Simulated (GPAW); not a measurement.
# Near-edge structure at the Rh L₃ edge of LiRh (P-6m2)

What does one-electron theory with a core hole give for the Rh L₃ edge of LiRh (P-6m2)?

Method: X-ray absorption from dipole matrix elements to empty bands, plane-wave PAW LDA, in GPAW 26.7.0.

## (1) Starting point

The structure is hexagonal, space group P-6m2 (No. 187). Conventional cell: a = 2.652 Å, b = 2.652 Å, c = 4.327 Å, α = 90.00°, β = 90.00°, γ = 120.00°. Nearest to Rh lie 6 Li at 2.65 Å and 6 Rh at 2.65 Å. Li has 6 Rh at 2.65 Å and 6 Li at 2.65 Å nearest. Farther neighbours are not listed.

Coordinates:

```
Rh Li
1.0
     2.65230    0.00000    0.00000
    -1.32615    2.29696    0.00000
     0.00000    0.00000    4.32660
Rh Li
1 1
Direct
  0.66667 0.33333 0.00000
  0.00000 0.00000 0.50000
```

## (2) The field without a hole

A plain self-consistent run shows whether there is a gap, which decides the set-up of the core-hole run.

The input, scf.py:

```python
import numpy as np
from ase import Atoms
from ase.parallel import parprint, paropen
from gpaw import GPAW, PW, FermiDirac, Mixer, MixerDif, setup_paths
from gpaw.test import gen
setup_paths.insert(0, '.')
gen('Rh', name='nch2p', xcname='LDA', corehole=(2, 1, 0), write_xml=True)
from gpaw.mpi import world
world.barrier()

atoms = Atoms('RhLi',
    cell=[[2.65230046, 0, 0],
     [-1.32615023, 2.29695958, 0],
     [0, 0, 4.32660441]],
    scaled_positions=[[0.66666667, 0.33333333, 0],
     [0, 0, 0.5]],
    pbc=True)
atoms.calc = calc = GPAW(legacy_gpaw=True, mode=PW(500, force_complex_dtype=True), xc='LDA', setups={0: 'nch2p'},
    kpts={'size': (11, 11, 6), 'gamma': True}, occupations=FermiDirac(0.05),
    charge=0, mixer=Mixer(0.1, 5, 50), maxiter=150,
    convergence={'density': 0.0001, 'eigenstates': 1e-6}, txt='scf.txt')
energy = atoms.get_potential_energy() + calc.get_reference_energy()
ef = calc.get_fermi_level()
out = dict(energy=energy, fermi=ef, forces=atoms.get_forces().tolist())
parprint(f'all-electron energy {energy:.4f} eV, Fermi level {ef:.4f} eV')
ev = np.array([[calc.get_eigenvalues(k, s) for k in range(len(calc.get_ibz_k_points()))] for s in range(calc.get_number_of_spins())])
out['homo'], out['lumo'], out['counts'] = ev[ev < ef].max(), ev[ev > ef].min(), sorted(set((ev < ef).sum((0, 2)).tolist()))
out['filled'] = (ev[:, 0] < ef).sum(1).tolist()
import json
with paropen('out.json', 'w') as f:
    json.dump(out, f)
```

Command:

```
$ OMP_NUM_THREADS=1 mpirun -n 4 gpaw python scf.py
```

Numbers of over 12 decimals in the logs are rounded to 6 here.

What it wrote:

```text
Input parameters:
  convergence: {density: 0.0001,
                eigenstates: 1e-06}
  kpts: {gamma: True,
         size: (11, 11, 6)}
  maxiter: 150
  mixer: {backend: pulay,
          beta: 0.1,
          method: separate,
          nmaxold: 5,
          weight: 50}
  mode: {ecut: 500.0,
         force_complex_dtype: True,
         name: pw}
  occupations: {fixmagmom: False,
                name: fermi-dirac,
                width: 0.05}
  setups: {0: nch2p}

Initialize ...

[... PAW data sets ...]

Reference energy: -130208.739029  # eV

Spin-paired calculation

[... convergence settings ...]
Symmetries present (total): 4
  [... symmetry matrices ...]

726 k-points: 11 x 11 x 6 Monkhorst-Pack grid + [0.000000,0.000000,1/12]
144 k-points in the irreducible part of the Brillouin zone
       k-points in crystal coordinates                weights
   0:     0.00000000    0.00000000    0.00000000          1/726
   1:     0.00000000    0.00000000    0.16666667          2/726
   2:     0.00000000    0.00000000    0.33333333          2/726
   3:     0.00000000    0.00000000    0.50000000          1/726
   4:     0.00000000    0.09090909    0.00000000          2/726
   5:     0.00000000    0.09090909    0.16666667          4/726
   6:     0.00000000    0.09090909    0.33333333          4/726
   7:     0.00000000    0.09090909    0.50000000          2/726
   8:     0.00000000    0.18181818    0.00000000          2/726
   9:     0.00000000    0.18181818    0.16666667          4/726
          ...
 143:     0.45454545    0.45454545    0.50000000          4/726

Wave functions: Plane wave expansion
  Cutoff energy: 500.000 eV
  Number of coefficients (min, max): 658, 687
  Pulay-stress correction: 0.000000 eV/Ang^3 (de/decut=0.000000)
  Using FFTW library
  Wavefunction extrapolation:
    Improved wavefunction reuse through dual PAW basis

Occupation numbers: Fermi-Dirac:
  width: 0.0500  # eV

Eigensolver
   Davidson(niter=2)

Densities:
  Coarse grid: 14*14*24 grid
  Fine grid: 28*28*48 grid
  Total Charge: 0.000000

Density mixing:
  Method: separate
  Backend: pulay
  Linear mixing parameter: 0.1
  old densities: 5
  Width of damping distribution: 1.1
  Damping of long wavelength oscillations: 50

[... Hamiltonian set-up ...]
Number of atoms: 2
Number of atomic orbitals: 16
Number of bands in calculation: 14
Number of valence electrons: 16
Bands to converge: occupied

... initialized

Initializing position-dependent things.

Density initialized from atomic densities
Creating initial wave functions:
  14 bands from LCAO basis set

       Li

           Rh

Atomic positions and initial magnetic moments

Positions:
   0 Rh     1.326150    0.765653    0.000000    ( 0.0000,  0.0000,  0.0000)
   1 Li     0.000000    0.000000    2.163302    ( 0.0000,  0.0000,  0.0000)

Unit cell:
           periodic     x           y           z      points  spacing
  1. axis:    yes    2.652300    0.000000    0.000000    14     0.1641
  2. axis:    yes   -1.326150    2.296960    0.000000    14     0.1641
  3. axis:    yes    0.000000    0.000000    4.326604    24     0.1803

  Lengths:   2.652300   2.652300   4.326604
  Angles:   90.000000  90.000000 120.000000

Effective grid spacing dv^(1/3) = 0.1776

iter:   1   -12.327002
iter:   2   -11.548550   -1.58  -1.15
iter:   3   -11.145487   -1.48  -1.34
iter:   4   -11.118801   -3.00  -1.68
iter:   5   -11.094228   -2.44  -1.80
iter:   6   -11.093009   -3.13  -2.23
iter:   7   -11.091527c  -3.32  -2.38
iter:   8   -11.091311c  -4.33  -3.07
iter:   9   -11.091316c  -4.36  -3.12
iter:  10   -11.091303c  -5.30  -3.46
iter:  11   -11.091304c  -5.94  -3.83
iter:  12   -11.091308c  -5.82  -3.87
iter:  13   -11.091308c  -7.19c -4.07c

Converged after 13 iterations.

Dipole moment: (2.962238, -1.710249, -0.000000) |e|*Ang

Energy contributions relative to reference atoms: (reference = -130208.739029)

Kinetic:         -2.005368
Potential:       +0.536702
External:        +0.000000
XC:              -9.454697
Entropy (-ST):   -0.014366
Local:           -0.160762
SIC:             +0.000000
--------------------------
Free energy:    -11.098490
Extrapolated:   -11.091308

Showing only first 2 kpts
 Kpt  Band  Eigenvalues  Occupancy
  0     6      4.02911    2.00000
  0     7      6.35009    0.00165
  0     8      6.35009    0.00165
  0     9      6.84525    0.00000

  1     6      4.03133    2.00000
  1     7      6.26084    0.00979
  1     8      6.34159    0.00196
  1     9      6.34159    0.00196

Fermi level: 5.99513

No gap
No difference between direct/indirect transitions

Forces in eV/Ang:
  0 Rh    0.00000   -0.00000    0.00000
  1 Li    0.00000   -0.00000    0.00000
Scalar-relativistic atomic LDA calculation for Rh (Rhodium, Z=45)
Core hole in 2p state (2p occupation: 6.0)
750 radial gridpoints.
|------------------------------------------------|
|------------------------------------------------|
[... the atom generator's iteration count ...]

Energy contributions:
-------------------------
Kinetic:    +4943.601068
XC:          -133.806820
Potential:  -9587.541699
-------------------------
Total:      -4777.747452

state      eigenvalue         ekin         rmax
-----------------------------------------------
1s^2.0 :  -844.799541  1071.642816        0.021
2s^2.0 :  -122.540305   219.243051        0.120
2p^6.0 :  -109.972650   210.247043        0.096
3s^2.0 :   -21.878604    59.694416        0.352
3p^6.0 :   -17.734596    55.436348        0.345
3d^10.0:   -11.061686    49.656667        0.291
4s^2.0 :    -3.031369    14.629350        0.880
4p^6.0 :    -1.857314    12.004495        0.942
4d^8.0 :    -0.225910     6.142971        1.148
5s^1.0 :    -0.168376     1.344051        2.632
5p^0.0 :    -0.035593     0.523604        3.767
-----------------------------------------------
(units: Bohr and Hartree)

Generating PAW setup
Kinetic energy of the core from tauc = 4931.10619590688
Cutoffs:
rc(s)=2.400
rc(p)=2.610
rc(d)=2.350
rc(vbar)=2.390
rc(comp)=2.290
rc(nct)=2.610

Kinetic energy of the core states: 4821.086280
Charge: 0.0
Core electrons: 30.0
Valence electrons: 15.0
Pseudo-core charge: 0.089799
Shape function alpha=1.907
Pseudo-electron charge 5.883407
state    eigenvalue         norm
--------------------------------
5s(1) :    -0.168376     1.017377
*s    :     0.831624
4p(6) :    -1.857314     0.120652
5p(0) :    -0.035593     0.998302
4d(8) :    -0.225910     0.506540
*d    :     0.774090
--------------------------------

Diagonalizing with gridspacing h=0.050

state   all-electron     PAW
-------------------------------
5s:      -0.168376    -0.168508
4p:      -1.857314    -1.857524
4d:      -0.225910    -0.226752
*f:                    0.069742
-------------------------------
all-electron energy -130219.8303 eV, Fermi level 5.9951 eV
```

The job ended after 16 s (4 MPI ranks of Intel Xeon Platinum 8259CL at 2.50GHz (Skylake/Cascade Lake), shared host; peak memory 0.17 GiB).

The mesh shows no gap, so the system is treated as a metal and the core electron is put at the Fermi level (neutral cell).

## (3) Spectrum without a core hole, Rh atom 1

This cheap baseline ignores the attraction of the hole: it shows the absorber's empty states as they are in the ground state. The data set with a hole of occupation 0 only carries the core orbital.

The absorber has 6 Li at 2.65 Å and 6 Rh at 2.65 Å (anticuboctahedral, as in hcp, site symmetry -6m2).

The input, xas.py:

```python
import numpy as np
from ase import Atoms
from ase.parallel import parprint, paropen
from gpaw import GPAW, PW, FermiDirac, Mixer, MixerDif, setup_paths
from gpaw.test import gen
setup_paths.insert(0, '.')
gen('Rh', name='nch2p', xcname='LDA', corehole=(2, 1, 0), write_xml=True)
from gpaw.mpi import world
world.barrier()

atoms = Atoms('RhLi',
    cell=[[2.65230046, 0, 0],
     [-1.32615023, 2.29695958, 0],
     [0, 0, 4.32660441]],
    scaled_positions=[[0.66666667, 0.33333333, 0],
     [0, 0, 0.5]],
    pbc=True)
atoms.calc = calc = GPAW(legacy_gpaw=True, mode=PW(500, force_complex_dtype=True), xc='LDA', setups={0: 'nch2p'},
    kpts={'size': (15, 15, 8), 'gamma': True}, occupations=FermiDirac(0.1),
    charge=0, mixer=Mixer(0.1, 5, 50), maxiter=150,
    convergence={'density': 0.0001, 'eigenstates': 1e-6}, txt='scf.txt')
energy = atoms.get_potential_energy() + calc.get_reference_energy()
ef = calc.get_fermi_level()
out = dict(energy=energy, fermi=ef, forces=atoms.get_forces().tolist())
parprint(f'all-electron energy {energy:.4f} eV, Fermi level {ef:.4f} eV')
ev = np.array([[calc.get_eigenvalues(k, s) for k in range(len(calc.get_ibz_k_points()))] for s in range(calc.get_number_of_spins())])
out['homo'], out['lumo'], out['counts'] = ev[ev < ef].max(), ev[ev > ef].min(), sorted(set((ev < ef).sum((0, 2)).tolist()))
out['filled'] = (ev[:, 0] < ef).sum(1).tolist()

from ase.units import Ha
from gpaw.xas import dipole_matrix_elements
nb = int(calc.get_number_of_electrons() / 2) + 24
top = nb
nscf = calc.fixed_density(kpts={'size': (7, 7, 4), 'gamma': True},
    convergence={'eigenstates': 1.0}, txt='nscf.txt')
nscf.diagonalize_full_hamiltonian(nbands=nb)
cell = atoms.cell.array
ops = [cell.T @ U.T @ np.linalg.inv(cell.T) for U in nscf.wfs.kd.symmetry.op_scc]
E = np.arange(-25, 34, 0.1)
fwhm = np.interp(E, [4, 25], [2.13, 3.5])
Y, X, zero, highest = 0, 0, 1e9, 1e9
for spin in range(nscf.get_number_of_spins()):
    wfs = nscf.wfs
    mine = wfs.bd.get_slice()  # this rank's bands
    A = dipole_matrix_elements(wfs.setups[0])
    eps = np.zeros((wfs.kd.nibzkpts, nb))
    d = np.zeros((3, A.shape[1], wfs.kd.nibzkpts, nb), complex)
    for kpt in wfs.kpt_u:
        if kpt.s == spin and 0 in kpt.P_ani:
            eps[kpt.k, mine] = kpt.eps_n * Ha
            d[:, :, kpt.k, mine] = (kpt.weight * wfs.nspins / 2) ** 0.5 * np.inner(A, kpt.P_ani[0])
    world.sum(eps)
    world.sum(d)
    T = np.einsum('amkn,bmkn->abkn', d, d.conj()).real
    T = sum(np.einsum('ai,ijkn,bj->abkn', R, T, R) for R in ops) / len(ops)
    empty = eps > ef
    zero, highest = min(zero, eps[empty].min()), min(highest, eps[:, top - 1].min())
    lines = [(eps, T, empty)] if spin == 0 else lines + [(eps, T, empty)]
for eps, T, empty in lines:
    f = np.einsum('aakn->akn', T).reshape(3, -1)
    x = eps.ravel() - zero
    w = np.interp(x, E, fwhm) / 2.35482
    g = np.exp(-0.5 * ((E[:, None] - x) / w) ** 2) / (w * (2 * np.pi) ** 0.5)
    Y = Y + (f * empty.ravel()) @ g.T
    X = X + (f * ~empty.ravel()) @ g.T
out.update(E=E.round(2).tolist(), xas=Y.tolist(), xes=X.tolist(), zero=zero, valid=highest - zero, nk=len(eps), nb=nb)
for i in range(0, len(E), 10):
    parprint(f'{E[i]:7.2f}', *(f'{v:10.3e}' for v in Y[:, i]))
import json
with paropen('out.json', 'w') as f:
    json.dump(out, f)
```

Command:

```
$ OMP_NUM_THREADS=1 mpirun -n 4 gpaw python xas.py
```

What it wrote:

```text
Input parameters:
  convergence: {density: 0.0001,
                eigenstates: 1e-06}
  kpts: {gamma: True,
         size: (15, 15, 8)}
  maxiter: 150
  mixer: {backend: pulay,
          beta: 0.1,
          method: separate,
          nmaxold: 5,
          weight: 50}
  mode: {ecut: 500.0,
         force_complex_dtype: True,
         name: pw}
  occupations: {fixmagmom: False,
                name: fermi-dirac,
[...]
*d    :     0.774090
--------------------------------

Diagonalizing with gridspacing h=0.050

state   all-electron     PAW
-------------------------------
5s:      -0.168376    -0.168508
4p:      -1.857314    -1.857524
4d:      -0.225910    -0.226752
*f:                    0.069742
-------------------------------
all-electron energy -130219.8524 eV, Fermi level 6.0975 eV
[...]
32.00  6.045e-06  6.045e-06  6.350e-06
  33.00  6.562e-06  6.562e-06  6.619e-06
[key lines of the parts left out:]
Converged after 12 iterations.
Dipole moment: (2.951894, -1.704277, -0.000000) |e|*Ang
Free energy:    -11.134342
Fermi level: 6.09747
```

Elapsed: 31 s, on 4 MPI ranks; peak memory 0.24 GiB.

The Rh L₃ spectrum, Rh atom 1, no core hole (energy from the lowest empty level; intensity scaled to a mean of 1 over the first 20 eV; polarised curves are means over the symmetry-equivalent atoms):

```
E (eV)  isotropic  ε ⊥ c  ε ∥ c
  -2.0       0.06   0.05   0.09
  -1.5       0.20   0.16   0.29
  -1.0       0.48   0.39   0.67
  -0.5       0.92   0.79   1.17
   0.0       1.43   1.34   1.61
   0.5       1.90   1.96   1.78
   1.0       2.23   2.48   1.72
   1.5       2.30   2.67   1.55
   2.0       2.11   2.47   1.39
   2.5       1.75   1.99   1.26
   3.0       1.38   1.50   1.14
   3.5       1.11   1.15   1.01
   4.0       0.92   0.94   0.88
   4.5       0.79   0.79   0.78
   5.0       0.69   0.68   0.71
   5.5       0.63   0.61   0.67
   6.0       0.60   0.57   0.67
   6.5       0.63   0.59   0.71
   7.0       0.70   0.66   0.79
   7.5       0.79   0.73   0.90
   8.0       0.86   0.79   1.00
   8.5       0.90   0.81   1.07
   9.0       0.91   0.81   1.11
   9.5       0.89   0.78   1.10
  10.0       0.86   0.76   1.05
  10.5       0.84   0.76   0.99
  11.0       0.85   0.80   0.96
  11.5       0.91   0.87   0.98
  12.0       0.98   0.95   1.03
  12.5       1.03   1.00   1.07
  13.0       1.03   1.01   1.09
  13.5       1.00   0.97   1.07
  14.0       0.96   0.93   1.02
  14.5       0.92   0.90   0.96
  15.0       0.88   0.88   0.90
  15.5       0.85   0.86   0.83
  16.0       0.81   0.84   0.75
  16.5       0.77   0.82   0.66
  17.0       0.74   0.81   0.59
  17.5       0.72   0.82   0.53
  18.0       0.71   0.82   0.49
  18.5       0.69   0.81   0.47
  19.0       0.67   0.78   0.46
  19.5       0.65   0.74   0.47
  20.0       0.63   0.70   0.49
  20.5       0.62   0.67   0.53
  21.0       0.62   0.65   0.57
  21.5       0.64   0.64   0.62
  22.0       0.65   0.65   0.65
  22.5       0.65   0.65   0.66
  23.0       0.65   0.64   0.65
  23.5       0.63   0.63   0.63
  24.0       0.62   0.63   0.61
  24.5       0.62   0.62   0.61
  25.0       0.63   0.63   0.64
  25.5       0.66   0.64   0.68
  26.0       0.68   0.66   0.72
  26.5       0.69   0.67   0.74
  27.0       0.70   0.68   0.74
  27.5       0.70   0.68   0.73
  28.0       0.70   0.68   0.72
  28.5       0.70   0.69   0.71
  29.0       0.70   0.70   0.71
  29.5       0.72   0.71   0.73
  30.0       0.73   0.72   0.75
  30.5       0.75   0.73   0.77
  31.0       0.76   0.74   0.79
  31.5       0.78   0.76   0.81
  32.0       0.80   0.79   0.83
```

Main maxima below 30 eV (height): 1.4 eV (2.31), 8.8 eV (0.91) and 12.8 eV (1.04). At an L edge the dipole rule selects empty d (and weakly s) states on the absorber, and the strong line at the onset measures the empty part of its d band.

The same matrix elements for filled bands give the Rh L₃ emission of Rh atom 1 (ground-state approximation; energy from the lowest empty level, largest value 1):

```
E (eV)  emission
-24.00      0.00
-23.25      0.00
-22.50      0.00
-21.75      0.00
-21.00      0.00
-20.25      0.00
-19.50      0.00
-18.75      0.00
-18.00      0.00
-17.25      0.00
-16.50      0.00
-15.75      0.00
-15.00      0.00
-14.25      0.00
-13.50      0.00
-12.75      0.00
-12.00      0.00
-11.25      0.00
-10.50      0.00
 -9.75      0.00
 -9.00      0.00
 -8.25      0.00
 -7.50      0.00
 -6.75      0.01
 -6.00      0.05
 -5.25      0.17
 -4.50      0.38
 -3.75      0.62
 -3.00      0.81
 -2.25      0.94
 -1.50      1.00
 -0.75      0.89
  0.00      0.58
  0.75      0.24
  1.50      0.06
  2.25      0.01
  3.00      0.00
```

Emission maxima: -1.6 eV (1.00).

## (4) Supercell without a hole, the energy reference

The photon energy needs a difference of total energies, so the cell and mesh of the coming hole run are first run without a hole.

scf.py: that of step 2 with these lines changed.

```diff
@@ -10,11 +10,25 @@
 
-atoms = Atoms('RhLi',
-    cell=[[2.65230046, 0, 0],
-     [-1.32615023, 2.29695958, 0],
-     [0, 0, 4.32660441]],
-    scaled_positions=[[0.66666667, 0.33333333, 0],
-     [0, 0, 0.5]],
+atoms = Atoms('Rh8Li8',
+    cell=[[-3.97845069, 2.29695958, 4.32660441],
+     [3.97845069, -2.29695958, 4.32660441],
+     [2.65230046, 4.59391915, -4.32660441]],
+    scaled_positions=[[0.04166667, 0.20833333, 0.25],
+     [0.54166667, 0.70833333, 0.25],
+     [0.91666667, 0.58333333, 0.5],
+     [0.41666667, 0.08333333, 0.5],
+     [0.29166667, 0.45833333, 0.75],
+     [0.79166667, 0.95833333, 0.75],
+     [0.66666667, 0.33333333, 0],
+     [0.16666667, 0.83333333, 0],
+     [0.25, 0.25, 0],
+     [0.75, 0.75, 0],
+     [0.125, 0.625, 0.25],
+     [0.625, 0.125, 0.25],
+     [0.5, 0.5, 0.5],
+     [0, 0, 0.5],
+     [0.875, 0.375, 0.75],
+     [0.375, 0.875, 0.75]],
     pbc=True)
 atoms.calc = calc = GPAW(legacy_gpaw=True, mode=PW(500, force_complex_dtype=True), xc='LDA', setups={0: 'nch2p'},
-    kpts={'size': (11, 11, 6), 'gamma': True}, occupations=FermiDirac(0.05),
+    kpts={'size': (3, 3, 3), 'gamma': True}, occupations=FermiDirac(0.1),
     charge=0, mixer=Mixer(0.1, 5, 50), maxiter=150,
```

Command:

```
$ OMP_NUM_THREADS=1 mpirun -n 4 gpaw python scf.py
```

What it wrote:

```text
Input parameters:
  convergence: {density: 0.0001,
                eigenstates: 1e-06}
  kpts: {gamma: True,
         size: (3, 3, 3)}
  maxiter: 150
  mixer: {backend: pulay,
          beta: 0.1,
          method: separate,
          nmaxold: 5,
          weight: 50}
  mode: {ecut: 500.0,
         force_complex_dtype: True,
         name: pw}
  occupations: {fixmagmom: False,
                name: fermi-dirac,
[...]
<dir> UserWarning: Initial realspace grid (35,35,36) inconsistent with symmetries.
  warnings.warn(
<dir> UserWarning: Using symmetrized grid: (36,36,36).

  warnings.warn('Using symmetrized grid: ({},{},{}).\n'.format(*N_c))
<dir> UserWarning: Initial realspace grid (35,35,36) inconsistent with symmetries.
  warnings.warn(
<dir> UserWarning: Using symmetrized grid: (36,36,36).

  warnings.warn('Using symmetrized grid: ({},{},{}).\n'.format(*N_c))
all-electron energy -1041758.7346 eV, Fermi level 6.0890 eV
[key lines of the parts left out:]
Converged after 16 iterations.
Dipole moment: (0.497430, -0.287192, 0.000001) |e|*Ang
Free energy:    -89.020089
Fermi level: 6.08899
```

Elapsed: 59 s, on 4 MPI ranks; peak memory 0.28 GiB.

Reference energy: -1041758.735 eV with the cores included.

[end of part 1 of 3]

[Banner, clock and machine lines of the logs are left out without a mark of their own.]

[Logs are printed without paths, hosts, clocks, repeated set-up lines and the standing remarks that a program may print on its own settings, such as how far it seeks lower states.]

[Hosts, paths, dates, database ids (printed as entryN), source tags and the programs' standing remarks are cut or masked in the printed files.]

[Lists of maxima count a maximum above −3 eV only where it reaches 4 % of the highest in the window and stands out from its surroundings by 2 % of it (1.5 % where it reaches 55 %); shoulders and weaker maxima are passed over, and of the rest the first, up to two pre-edge ones and the few strongest are named.]
